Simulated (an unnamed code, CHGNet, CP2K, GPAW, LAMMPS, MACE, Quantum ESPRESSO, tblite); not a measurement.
# Liquid Na(Cl,I) at 1300 K (64 atoms) in GPAW, part 2 of 2

Wanted: GPAW inputs and outputs for liquid Na(Cl,I) at 1300 K (64 atoms), checked against a plane-wave reference.

Program: GPAW 26.7.0; the method stands at each step. Banners, paths, timers and routine set-up lines are dropped from the logs unmarked, and long logs keep their key lines alone; longer cuts are marked.

So far. Step 3 (PBE, grid h 0.18 Å): Against the first run (12 %), the force difference from the reference is 4.0 % (13 SCF steps against 8). Step 4 (RPBE, LCAO dzp, h 0.2 Å): Against the first run (12 %), the force difference from the reference is 21 %; the model has changed, so this is no error of the program alone.

### 5. PBE, LCAO sz(dzp), h 0.2 Å

Method: Kohn-Sham DFT, PBE, PAW, atomic orbitals (sz(dzp)).

run.py reads:

```python
import numpy as np
from ase.io import read
from gpaw import GPAW, FermiDirac

atoms = read("structure.xyz")
atoms.calc = GPAW(
    mode="lcao",
    basis="sz(dzp)",
    h=0.2,
    xc="PBE",
    kpts={"size": (1, 1, 1), "gamma": True},
    occupations=FermiDirac(0.05),
    maxiter=200,
    symmetry={"point_group": False},
    txt="gpaw.txt",
)
energy = atoms.get_potential_energy(force_consistent=True)
forces = atoms.get_forces()
print(f"energy {energy:.6f} eV")
print("forces (eV/A)")
for i, (a, f) in enumerate(zip(atoms, forces)):
    print(f"{i:4d} {a.symbol:2s} {f[0]:10.5f} {f[1]:10.5f} {f[2]:10.5f}")
print(f"Fermi level {atoms.calc.get_fermi_level():.4f} eV")
for k in range(len(atoms.calc.get_ibz_k_points())):
    for s in range(atoms.calc.get_number_of_spins()):
        e = atoms.calc.get_eigenvalues(kpt=k, spin=s)
        n = np.searchsorted(e, atoms.calc.get_fermi_level())
        print(f"k {k} spin {s} levels about the Fermi level:", np.round(e[max(n - 6, 0):n], 4).tolist(), "|", np.round(e[n:n + 6], 4).tolist())
```

structure.xyz reads:

```xyz
64
Lattice="13.81440 0.00000 0.00000 0.00000 13.81440 0.00000 0.00000 0.00000 13.81440" Properties=species:S:1:pos:R:3 pbc="T T T"
[... 64 atom lines left out: the same atoms as in the first run ...]
```

On the command line:

```console
> OMP_NUM_THREADS=1 python run.py > output.txt
```

Output:

```text
energy -164.247438 eV
forces (eV/A)
   0 Na   -0.08033    0.08191    0.40076
   1 Na   -0.09045   -0.17389   -0.09372
   2 Na    0.26133   -0.24129   -0.40576
   3 Na    0.10651    0.56047   -0.65207
   4 Na    0.16189   -0.09215    0.09051
   5 Na   -0.19749    0.02277   -0.59485
[...]
61 I     0.15924   -0.08463   -0.57485
  62 I     0.03148   -0.08856   -0.26753
  63 I     0.02094    0.33321   -0.08380
Fermi level 0.7042 eV
k 0 spin 0 levels about the Fermi level: [-0.7978, -0.6216, -0.522, -0.5004, -0.3849, -0.1247] | [1.5328, 2.3847, 2.6965, 2.7905, 2.9959, 3.0361]
```

gpaw.txt:

```text
Input parameters:
  mode=LCAO(),
  basis={'default': 'sz(dzp)'},
  h=0.2,
  kpts=MonkhorstPack(size=(1, 1, 1), gamma=True),
  maxiter=200,
  occupations=Occupations(name='fermi-dirac', width=0.05, fixmagmom=False),
[... lines left out ...]
  Fermi-Dirac:
[... lines left out ...]
convergence criteria:
- Maximum [total energy] change in last 3 cyles: 0.0005 eV / valence electron
[... lines left out ...]
Converged in 8 steps
[... lines left out ...]
  Free energy:    -164.247438
[... lines left out ...]
Fermi level: 0.704
[... lines left out ...]
|        ... |               |           |
|        272 |         6.085 |     0.000 |
Gap: 1.657 eV
Transition (v -> c):
  (s=0, k=0, n=223, [0.00, 0.00, 0.00]) -> (s=0, k=0, n=224, [0.00, 0.00, 0.00])
No difference between direct/indirect transitions
```

Against the reference:

```
r.m.s. force component                           : 0.2971 eV/Å
r.m.s. difference of force components            : 67.44 meV/Å
longest difference of force vectors              : 243 meV/Å
force difference over r.m.s. force               : 27.58 %
slope of forces against the reference's          : 1.2
correlation of force components                  : 0.9877
gap (highest filled to lowest empty level) : 1.657 eV
gap difference                                   : -0.3247 eV
```

This is a coarse setting, run to see what it loses.

Against the first run (12 %), the force difference from the reference is 28 %, with 352 basis functions against 960: the smaller basis costs accuracy.

### 6. The ladder

Differences are against the plane-wave reference, forces as r.m.s. over components; share is that over the reference's r.m.s. force, slope the least-squares factor from reference forces to these. Total energies of different programs have different zeros and aren't compared.

| run | Δ force, r.m.s. (meV/Å) | share (%) | slope | Δ gap (eV) |
| --- | --- | --- | --- | --- |
| reference | - | - | - | - |
| GPAW PBE, LCAO dzp, h 0.2 Å | 28.5 | 11.7 | 1.085 | -0.101 |
| GPAW PBE, grid h 0.18 Å | 9.90 | 4.05 | 0.995 | 0.0036 |
| GPAW RPBE, LCAO dzp, h 0.2 Å | 51.6 | 21.1 | 1.133 | -0.0124 |
| GPAW PBE, LCAO sz(dzp), h 0.2 Å (coarse) | 67.4 | 27.6 | 1.200 | -0.325 |

Rows marked coarse were listed beforehand as settings not expected to be converged; some can still land near the reference.

### 7. Results

```yaml
nearest_in_forces: GPAW PBE, grid h 0.18 Å, 4.0 %
```

PBE on plane waves or a grid with other potentials, cutoffs or grids, coarse settings apart, differs from the reference by 4.0 % (GPAW PBE, grid h 0.18 Å) of the r.m.s. force; this holds the reference's own error, so differences of a few per cent don't tell which side is nearer the exact PBE result. The PBE run in local orbitals, coarse settings apart, differs by 12 % (GPAW PBE, LCAO dzp, h 0.2 Å); basis, grid and potentials can all enter. Rows with another functional or a dispersion term differ by 21 % (GPAW RPBE, LCAO dzp, h 0.2 Å), which mixes the change of model with differences of basis and potentials. Runs with settings chosen to be coarse differ by 28 % (GPAW PBE, LCAO sz(dzp), h 0.2 Å), their programs' other errors included. GPAW PBE, LCAO sz(dzp), h 0.2 Å stiffens the forces by a factor of 1.20 while following their directions (correlation 0.988); the slopes of the 4 GPAW runs lie between 0.99 and 1.20. At the same functional, gaps differ from the reference's 1.98 eV by between -0.32 and +0.00 eV. The potentials hold different valence shells: 662 electrons in the reference, 448 in GPAW; this bears on differences. The frame stands for 1300 K, but pressures are static and levels are smeared at 580 K. The network of bonds at the start is that of the classical potential that made the cell, and needn't be the one that DFT or experiment would give. The ion parameters were fitted for water, not for melts, so the starting structure of this cell may lie well off the real melt's. The electronic-structure runs sample only Γ, in a cell whose shortest periodic width is 14 Å. Spin–orbit coupling is left out, which matters for the levels of the heavy elements.

[Also dropped from logs without a mark: logging warnings of Python, and SIESTA's first energy breakdown and zero terms.]

[Logs are printed without paths, hosts, clocks, repeated set-up lines and the standing remarks that a program may print on its own settings, such as how far it seeks lower states.]

[Hosts, paths, dates, database ids (printed as entryN), source tags and the programs' standing remarks are cut or masked in the printed files.]

[This study's Quantum ESPRESSO runs used version 7.5.]
